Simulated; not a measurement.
Entries from a set of simulations; values are calculated unless marked as measured.

```
! title: Hf2CO2 MXene monolayer in a perpendicular field
! method: plane-wave DFT, PBE-D3(BJ), built-in PAW (set soft_1); PAW set soft_1 (and 1 further level or step)
! program: unnamed code
! settings of one run: cutoff 420 eV, 18×18×1 k-mesh, smearing width 0.02585 eV, 1 layers, stack Hf2CO2 MXene monolayer, PAW set soft 1
! cost: 4 runs, 3.6 min in all on 2 threads of Arm Neoverse V2, shared host (the runs of this entry)
! notes: The program’s warnings: xc potential rough in thin density. Semilocal functionals give gaps that are too small, and excitons are not included. Spin-orbit coupling is left out, which matters for the bands of elements this heavy. The MXene’s terminations sit over the metal atoms of its far layer; the site over carbon or nitrogen, which some compounds prefer, was not run.
! gap without field: 0.969 eV
! ionisation energy, upper face: 5.37 eV
! electron affinity, upper face: 4.40 eV
! equivalent conductor thickness, atoms held: 5.53 Å
CELL_PARAMETERS angstrom
3.26030 0.00000 0.00000
-1.63015 2.82350 0.00000
0.00000 0.00000 22.63094
ATOMIC_POSITIONS crystal
O 0.33333 0.66667 0.39769
Hf 0.66667 0.33333 0.43919
C 0.00000 0.00000 0.50000
Hf 0.33333 0.66667 0.56081
O 0.66667 0.33333 0.60231
```

[Logs are printed without paths, hosts, clocks, repeated set-up lines and the standing remarks that a program may print on its own settings, such as how far it seeks lower states.]

[Hosts, paths, dates, database ids (printed as entryN), source tags and the programs' standing remarks are cut or masked in the printed files.]

[Maps of the electrostatic potential energy from the program leave out the sawtooth potential of an applied field or a dipole correction, so their vacuum need not be flat; planar profiles and work functions include it.]
